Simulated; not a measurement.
## Bi2Te2PbS2 (R-3m): band gap by G0W0 on PBE

How far does one-shot GW move the PBE gap of Bi2Te2PbS2 (R-3m)?

Main program and level: unnamed code; PBE, then G0W0 on it, plane waves, PAW.

**1. The starting structure**

Symmetry: R-3m, No. 166, trigonal system. Conventional cell: a = 4.270 Å, b = 4.270 Å, c = 40.413 Å, α = 90.00°, β = 90.00°, γ = 120.00°. Nearest to Bi lie 3 S at 3.02 Å and 3 Te at 3.04 Å. Nearest to Te lie 3 Bi at 3.04 Å. Nearest to Pb lie 6 S at 2.99 Å. S has 3 Pb at 2.99 Å and 3 Bi at 3.02 Å nearest. Farther neighbours and most contacts between anions are not listed.

The cell and positions come from the Crystallography Open Database and are kept as given unless a step says otherwise. Spin-orbit coupling is left out unless a step names it. The default PAW set here is soft_2. Its files were made with PBE.

**2. Bands along the symmetry lines**

Levels along a band path and on the mesh show where this functional puts the band edges.

This step: DFT, PBE, plane waves, PAW.

The input, input.yaml:

```yaml
crystal:
  lattice:
    - [2.13505, 1.2326716922, 13.4709566667]
    - [-2.13505, 1.2326716922, 13.4709566667]
    - [0.0, -2.4653433845, 13.4709566667]
  atoms:
    - { symbol: Bi, position: [0.58139, 0.58139, 0.58139] }
    - { symbol: Bi, position: [0.41861, 0.41861, 0.41861] }
    - { symbol: Te, position: [0.87066, 0.87066, 0.87066] }
    - { symbol: Te, position: [0.12934, 0.12934, 0.12934] }
    - { symbol: Pb, position: [0.0, 0.0, 0.0] }
    - { symbol: S, position: [0.29134, 0.29134, 0.29134] }
    - { symbol: S, position: [0.70866, 0.70866, 0.70866] }
kpoints:
  mp_grid: { grid: [6, 6, 6] }
  band_path:
    path:
      - [[0.0, 0.0, 0.0], [0.5, 0.5, 0.5], [0.82775112, 0.17224888, 0.5]]
      - [[0.5, -0.17224888, 0.17224888], [0.5, 0.0, 0.0], [0.0, 0.0, 0.0], [0.33612444, -0.33612444, 0.0]]
      - [[0.66387556, 0.0, 0.33612444], [0.5, 0.0, 0.5], [0.0, 0.0, 0.0]]
    npoints: 10
hamiltonian:
  xc: pbe
scf:
  occupations: { method: fermi_dirac, width: 0.02 }
  n_extra_bands: 6
output:
  eigenvalues: true
  forces: true
  stress: true
  write_density: true
  write_potential: true
  elf: true
  volumetric_format: npy
```

Run with:

```sh
dft run input.yaml --threads 3 --pin off --max-ram 64512MiB --backend cuda --events-out ev --progress --plain --runs-dir out --devices 1 --max-vram 24GiB  # rebuilt from the run's record
```

Numbers of over 12 decimals in the logs are rounded to 6 here.

Output:

```text
basis.fft_grid_basis auto: the FFT boxes are laid along the combinations [[1, -1, 0], [0, 1, 0], [0, -1, 1]] of the cell's own vectors, 4.270, 13.695 and 4.270 Å long. The dense box has 30×96×30 points. Along the cell's own vectors, as sized, it would have 96×96×96, 10.24 times as many. Of the 12 symmetry operations that the crystal satisfies within crystal.symmetry.tolerance (time reversal apart; of a slab, those th [...]
scf.n_extra_bands = 6 over 44 filled bands (N_el = 88.0): the run solves 50 bands
GPUs: using 1 of 1 available (devices: 1).
Engine: dft, x86_64-unknown-linux-gnu
Pseudopotentials: kind: paw
Pseudopotential: Bi, paw, valence charge 15, recommended cutoff 420 eV (normal), Bi.paw
Pseudopotential: Te, paw, valence charge 16, recommended cutoff 420 eV (normal), Te.paw
Pseudopotential: Pb, paw, valence charge 14, recommended cutoff 420 eV (normal), Pb.paw
Pseudopotential: S, paw, valence charge 6, recommended cutoff 420 eV (normal), S.paw
Functional definition: PBE
  parameter kappa = 0.804
  parameter beta = 0.066725
  exchange = pbe_x(kappa = kappa, mu = beta*pi^2/3)
  correlation = pbe_c(beta = beta)
device memory: the entry about to start is reckoned to put 4.0 GiB on a device that reports 74.0 GiB free (of which the cap on the GPU budget leaves the run 24.0 GiB)
GPU FFT provider: cuFFT
GPU libraries: cuBLAS 13.8.2, cuFFT 12.4.0, cuSOLVER 12.3.4
Crystal: 7 atoms, lattice volume = 212.718 Å³
Basis set: ecut = 420 eV, 4143 PW (Γ), FFT grids on a1−a2, a2, −a2+a3, exchange–correlation on 60×192×60 points (8 copies of the dense FFT grid, shifted against one another)
Bands: 50, of which v1, the nominal top of the filled ones, is band 44 counted from 1 (43 counted from 0)
Symmetry: 12 space group operations
Space group: R-3m (ITA 166), of the structure as read, at distance tolerance 6.0e-5 Å
k-points: 32 of 216
Non-local potential: Bi, projectors of the file, l = 0: 2, l = 1: 2, l = 2: 2, l = 3: 2
Non-local potential: Te, projectors of the file, l = 0: 2, l = 1: 2, l = 2: 2, l = 3: 2
Non-local potential: Pb, projectors of the file, l = 0: 2, l = 1: 2, l = 2: 2, l = 3: 2
Non-local potential: S, projectors of the file, l = 0: 2, l = 1: 2, l = 2: 2
PAW form: soft (Blöchl's): semilocal exchange-correlation on the pseudo side does not see the compensation charge
PAW one-centre angular grid: Bi, 590 points (default); XC on 64 Gauss nodes
PAW one-centre angular grid: Te, 590 points (default); XC on 64 Gauss nodes
PAW one-centre angular grid: Pb, 590 points (default); XC on 64 Gauss nodes
PAW one-centre angular grid: S, 110 points (default); XC on 64 Gauss nodes
Initial density: superposition of atomic densities (neutral atoms: chi_scale 0, normalization atom), corrected by the library's trained network
Initial wavefunctions: pseudopotential atomic-orbital guess
GPU buffer pool allocated for 86400 grid points (all kernels)
GPU transforms: local potential and band sums: pruned to the plane-wave sphere, on 30×96×30
Functional: x = pbe(κ = 0.804, μ = 0.219515), c = pbe(β = 0.066725)
SCF iter   1: F=—  HF=-52466.088795 eV  |F-HF|=—  |Δ(HF+E_count)|=         —  Δρ=1.08e-3  dr2=4.69e-3  ethr=1.77e-3  ⟨swp⟩=8.2  Hψ=7132  notcnv=0
preconditioner: auto → Resta (q_TF=auto, 2.355 Å⁻¹)  ε∞=4.1  [insulator: Δε(μ)=0.336 eV  Ē_g=10.091 eV  σ=0.020 eV  W_gap=1.00  n_scr=52 (ndim 8)  ℏωp=17.6 eV  f_vac=0.012  D(μ)=0.00/eV (n_scr^D=0)  ε∞_Penn≈4.1]
SCF iter   2: F=—  HF=-52466.087990 eV  |F-HF|=—  |Δ(HF+E_count)|=   8.06e-4  Δρ=5.19e-4  dr2=6.68e-4  ethr=5.32e-6  ⟨swp⟩=2.8  Hψ=3591  notcnv=0  defer=32
SCF iter   3: F=—  HF=-52466.088454 eV  |F-HF|=—  |Δ(HF+E_count)|=   4.64e-4  Δρ=2.65e-4  dr2=3.11e-4  ethr=7.59e-7  ⟨swp⟩=2.0  Hψ=1947  notcnv=0  defer=32
SCF iter   4: F=—  HF=-52466.088703 eV  |F-HF|=—  |Δ(HF+E_count)|=   2.49e-4  Δρ=1.30e-4  dr2=2.13e-4  ethr=3.53e-7  ⟨swp⟩=2.0  Hψ=1921  notcnv=0  defer=32
SCF iter   5: F=—  HF=-52466.088406 eV  |F-HF|=—  |Δ(HF+E_count)|=   2.97e-4  Δρ=4.36e-5  dr2=5.74e-6  ethr=2.42e-7  ⟨swp⟩=2.0  Hψ=1723  notcnv=0  defer=32
SCF iter   6: F=—  HF=-52466.088815 eV  |F-HF|=—  |Δ(HF+E_count)|=   4.09e-4  Δρ=1.23e-5  dr2=4.59e-7  ethr=6.52e-9  ⟨swp⟩=2.7  Hψ=2925  notcnv=0  defer=32
SCF iter   7: F=-52466.088816 eV  HF=-52466.088816 eV  |F-HF|=1.63e-8  |Δ(HF+E_count)|=   5.18e-7  Δρ=3.42e-6  dr2=7.19e-8  ethr=1.14e-10  ⟨swp⟩=15.1  Hψ=13799  notcnv=0
SCF 1 converged in 7 iterations: F = -52466.088816 eV  dr2 = 7.19e-8
  greatest PAW one-centre occupation: 0.998 electrons in one spin orbital (limit 2), on the Te atom at site 3 (counted from 0), in its partial waves of l = 2
device memory: the entry about to start is reckoned to put 8.8 GiB on a device that reports 74.4 GiB free (of which the cap on the GPU budget leaves the run 24.0 GiB)
NSCF: frozen V_eff on 73 k-points, pencils in batches of 32, up to order 220
SCF converged after 7 iterations
Free energy (F): -52466.088816 eV
Harris-Foulkes:  -52466.088816 eV  (|F-HF|=1.63e-8)
Internal energy: -52466.088815 eV  (E = F + TS)
E sigma→0 (E₀):  -52466.088815 eV
Entropy (-TS):   -0.000001 eV (-0.000 meV/atom)
Fermi energy:    8.541462 eV
--- Per-component energies (eV) ---
  E_band       = -825.514853
  E_kinetic    = 1461.498307
  E_local      = -7288.848761  (includes V_loc(G=0)·N_el)
  E_nonlocal   = 909.726892
  E_hartree    = 3284.214975
  E_xc         = -967.144330
  E_vxc        = -804.652429  (∫ρ·V_xc dr)
  E_paw        = -42253.611206  (= ΣΔE_a)
  E_vpaw       = -1671.663512  (= ΣTr[D̂ρ^β])
  E_aug_tail   = -0.001191  (compensation charges beyond the density's cutoff)
  E_ewald      = -7611.923501
  E_smearing   = -0.000001  (= −TS)
  E_closure    = 0.000000  (closes the sum)
  Σ components = -52466.088816   (vs F -52466.088816, Δ=0.00e0)
--- Forces (eV/Å), atoms counted from 1 ---
  atom   1  Bi     0.00000000    -0.00000000     0.03984138
  atom   2  Bi     0.00000000     0.00000000    -0.03984138
  atom   3  Te     0.00000000     0.00000000    -0.03753059
  atom   4  Te     0.00000000    -0.00000000     0.03753059
  atom   5  Pb     0.00000000    -0.00000000    -0.00000000
  atom   6  S      0.00000000    -0.00000000     0.00934319
  atom   7  S      0.00000000     0.00000000    -0.00934319
  max |Σ_I F_I| component: 2.08e-17 eV/Å
--- Stress (GPa, compression-positive) ---
        0.901631       0.000000       0.000000
        0.000000       0.901631      -0.000000
        0.000000      -0.000000       1.106773
  P = ⅓ Tr σ = 0.9700 GPa (9.700 kbar)
--- Band table (eV; the first three rows and the last of 32) ---
  k-point 0: bands = [... 40 lower, 7.4944, 7.4944, 7.5019, 7.9432, 9.1822, 9.6660, 9.9644, 9.9644, ... 2 higher]
  k-point 1: bands = [... 40 lower, 7.1197, 7.4144, 7.6020, 8.0319, 9.3699, 10.1105, 10.1721, 10.5539, ... 2 higher]
  k-point 2: bands = [... 40 lower, 6.9084, 7.0304, 7.1219, 7.5952, 9.8249, 10.2630, 10.5848, 10.9780, ... 2 higher]
  k-point 31: bands = [... 40 lower, 7.3216, 7.5533, 7.5533, 8.3741, 8.7088, 9.7509, 9.7509, 9.9062, ... 2 higher]
```

The job ended after 4.6 s (1 × NVIDIA H100 80GB HBM3 (shared by 3 runs) with 3 threads of AMD EPYC 7R13 (Zen 3), shared host; peak memory 1.2 GiB).

Numbers from this step:

```
pressure             : 0.9700 GPa
filled bands         : 44
gap                  : 0.3348 eV
valence top at       : T
conduction bottom at : T
least direct gap     : 0.3348 eV
```

Over mesh and path the gap is 0.335 eV, direct, at k = (0.500, 0.500, 0.500).

The electronic bands at the labelled points (eV, zero at the top of the highest nominally filled band):

```csv
point,band 41,band 42,band 43,band 44,band 45,band 46,band 47,band 48
Γ,-0.88,-0.88,-0.87,-0.43,0.81,1.29,1.59,1.59
halfway,-1.03,-0.85,-0.85,-0.23,0.59,1.43,1.45,1.45
T,-1.05,-0.82,-0.82,0.00,0.33,1.38,1.38,1.53
halfway,-1.42,-1.21,-0.99,-0.59,1.52,2.04,2.11,2.52
H2,-1.95,-1.31,-0.99,-0.73,1.75,1.83,2.53,3.07
jump to H0,-1.95,-1.31,-0.99,-0.73,1.75,1.83,2.53,3.07
halfway,-1.91,-1.31,-0.92,-0.54,1.25,1.81,2.12,3.04
L,-1.54,-1.48,-1.41,-0.81,1.34,1.84,2.05,2.34
halfway,-1.36,-1.16,-0.86,-0.55,1.31,1.64,2.00,2.52
Γ,-0.88,-0.88,-0.87,-0.43,0.81,1.29,1.59,1.59
halfway,-1.09,-1.06,-0.85,-0.58,1.45,1.76,2.05,2.26
S0,-1.81,-1.45,-0.93,-0.76,1.77,1.81,2.72,2.80
jump to S2,-1.81,-1.45,-0.93,-0.76,1.77,1.81,2.72,2.80
halfway,-1.89,-1.46,-1.11,-0.87,1.88,2.19,2.30,2.49
F,-1.92,-1.66,-1.17,-0.56,0.90,1.86,2.37,2.67
halfway,-1.23,-1.16,-0.98,-0.64,1.37,1.71,2.23,2.32
Γ,-0.88,-0.88,-0.87,-0.43,0.81,1.29,1.59,1.59
```

ELF in the ac plane of the conventional cell at fractional y = 0.000, with atoms of Bi and Te and Pb and S within 0.2 Å of it. It is the smooth field of the valence electrons, not physical close to the nuclei.

Ten even steps from '0' (0.04) to '9' (0.66), each cell a mean:
```
33333455533333
00012455432100
45676433457764
56776310257765
00135788864200
00124677653100
79985322236998
88864222235798
00012455532000
44443344433444
33455666665543
00124666654100
00135777764200
33455555555543
44443455543444
00012445431000
89975222236898
88864322235798
00135677764200
11124677753211
45787410268864
45666433356665
00013455542100
23433344433433
```
Columns run along a (4.3 Å), rows up along c (40.4 Å), edges of the conventional cell, whose origin can differ from the input's. Atoms in or near the plane, at fractional coordinates: Bi at (0.00, 0.58), Bi at (0.00, 0.42), Te at (0.00, 0.87), Te at (0.00, 0.13), Pb at (0.00, 0.00), S at (0.00, 0.29), S at (0.00, 0.71).

Valence density in the ac plane of the conventional cell at fractional y = 0.000, with atoms of Bi and Te and Pb and S within 0.2 Å of it. It is the smooth field of the valence electrons, not physical close to the nuclei.

Ten steps, logarithmic in the rise over the least value, from '0' (0.02 × 1e0 e/Å³) to '9' (6.82 × 1e0 e/Å³), each cell a mean:
```
76532122222467
00011223221000
87532222223468
98532100012479
00011222211000
00012233321100
44432111122444
44432122122344
00001223221000
87532111122467
87532222223467
00001122211000
00011222211000
87642222223578
76532222222467
00001223221000
44432111122444
44432222222344
00012233321100
00001222211000
98642100013479
76432222222357
00011223221000
87532111122468
```
Columns run along a (4.3 Å), rows up along c (40.4 Å), edges of the conventional cell, whose origin can differ from the input's. Atoms in or near the plane, at fractional coordinates: Bi at (0.00, 0.58), Bi at (0.00, 0.42), Te at (0.00, 0.87), Te at (0.00, 0.13), Pb at (0.00, 0.00), S at (0.00, 0.29), S at (0.00, 0.71).

[end of part 1 of 2]

[Paths, hosts, dates, memory and timing lines, banners, echoed tables and standing remarks are left out of the program output.]

[Logs are printed without paths, hosts, clocks, repeated set-up lines and the standing remarks that a program may print on its own settings, such as how far it seeks lower states.]

[Runs of the session that timed out or met a known fault of the program may be left out.]

[Cells called generated may have been cut or substituted from an entry of the Crystallography Open Database or the Materials Project.]

[Hosts, paths, dates, database ids (printed as entryN), source tags and the programs' standing remarks are cut or masked in the printed files.]

[Where an RPA ε∞ is given, it is that of the G0W0 mesh and is not shown converged in it. Names of k-points follow the symmetry that the program found, which can be lower than the space group named. Band edges on a path are those of the sampled points; other points can move an edge, and change direct to indirect where valleys lie close.]

[Hybrid gaps are those of their k-mesh and are not shown converged in it.]
